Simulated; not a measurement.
```json
{"subject": "1T-PbI2 bilayer (AA) in a perpendicular field", "lattice_ang": [[4.5544, 0.0, -0.0], [-2.2772, 3.9442, 0.0], [0.0, 0.0, 28.8085]], "atoms": [["I", 0.6667, 0.3333, 0.3124], ["Pb", 1.0, 0.0, 0.3784], ["I", 0.3333, 0.6667, 0.4442], ["I", 0.6667, 0.3333, 0.5558], ["Pb", 0.0, 1.0, 0.6216], ["I", 0.3333, 0.6667, 0.6876]], "method": "plane-wave DFT, PBE-D3(BJ), built-in PAW (and 1 further level or step)", "program": "unnamed code", "settings_of_one_run": "cutoff 420 eV, 12×12×1 k-mesh, smearing width 0.02585 eV, 2 layers, stack 1T-PbI2 bilayer (AA), PAW set soft 2", "cost": "6 runs, 16 min in all on 4 threads of Intel Xeon at 2.50GHz (Skylake/Cascade Lake), shared host (the runs of this entry)", "notes": "The program’s warnings: xc potential rough in thin density. Semilocal functionals give gaps that are too small, and excitons are not included. Spin-orbit coupling is left out, which matters for the bands of elements this heavy.", "results": {"gap_without_field": "2.45 eV", "ionisation_energy_upper_face": "6.26 eV", "electron_affinity_upper_face": "3.81 eV", "equivalent_conductor_thickness_atoms_held": "11.4 Å"}}
```

[Logs are printed without paths, hosts, clocks, repeated set-up lines and the standing remarks that a program may print on its own settings, such as how far it seeks lower states.]

[Hosts, paths, dates, database ids (printed as entryN), source tags and the programs' standing remarks are cut or masked in the printed files.]

[Maps of the electrostatic potential energy from the program leave out the sawtooth potential of an applied field or a dipole correction, so their vacuum need not be flat; planar profiles and work functions include it.]
